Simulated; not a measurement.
Records of electronic-structure calculations.

Simulated STM of Ir(100)-p(2x2)-Sn surface alloy. The cell holds 16 atoms: 15 Ir and 1 Sn. Its edges and angles: a = 5.431 Å, b = 5.431 Å, c = 23.060 Å, α = 90.0°, β = 90.0°, γ = 90.0°. Vacuum lies along c. The calculation used plane-wave DFT, PBEsol, built-in PAW; Tersoff-Hamann images (and 1 further level or step), with cutoff 420 eV, 12×12×1 k-mesh, Fermi-Dirac occupations, smearing width 0.05 eV, surface Ir(100)-p(2x2)-Sn surface alloy, biases (-0.1, -0.5, -1, 0.1, 0.5, 1) V, heights (3, 5) Å in one of its runs. The work function is 5.04 eV and the filled states, sample bias -0.1 V, setpoint the mean density at 3 Å are corrugation 0.27 Å, highest over Sn. The filled states, sample bias -0.1 V, setpoint the mean density at 5 Å are corrugation 0.043 Å, highest over Sn, the filled states, sample bias -0.5 V, setpoint the mean density at 3 Å are corrugation 0.15 Å, highest over Ir and the filled states, sample bias -0.5 V, setpoint the mean density at 5 Å are corrugation 0.14 Å, highest over Ir. The filled states, sample bias -1 V, setpoint the mean density at 3 Å are corrugation 0.13 Å, highest over Ir, the filled states, sample bias -1 V, setpoint the mean density at 5 Å are corrugation 0.11 Å, highest over Ir and the empty states, sample bias +0.1 V, setpoint the mean density at 3 Å are corrugation 0.36 Å, highest over Sn. The empty states, sample bias +0.1 V, setpoint the mean density at 5 Å are corrugation 0.26 Å, highest over Sn, the empty states, sample bias +0.5 V, setpoint the mean density at 3 Å are corrugation 0.49 Å, highest over Sn and the empty states, sample bias +0.5 V, setpoint the mean density at 5 Å are corrugation 0.33 Å, highest over Sn. The empty states, sample bias +1 V, setpoint the mean density at 3 Å are corrugation 0.48 Å, highest over Sn and the empty states, sample bias +1 V, setpoint the mean density at 5 Å are corrugation 0.32 Å, highest over Sn. It took 4 runs, 7.5 min in all on 4 threads of Arm Neoverse V2, shared host (the runs of this entry). The bright spots lie over Sn or, by bias and height, over Ir in the filled states and over Sn in the empty states, with corrugations from 0.043 to 0.49 Å. Between 3 and 5 Å the density falls as exp(−2κz) with κ from 1.21 to 1.28 Å⁻¹, so the current drops by a factor of 11 to 13 per ångström. The program's warnings: xc potential rough in thin density. Windows of 0.1 eV or less hold few states of the mesh, so their images are sensitive to sampling. The in-plane cell was held at the value typed in, not relaxed. Spin-orbit coupling is left out, which matters for the bands of elements this heavy.

[Hosts, paths, dates, database ids (printed as entryN), source tags and the programs' standing remarks are cut or masked in the printed files.]
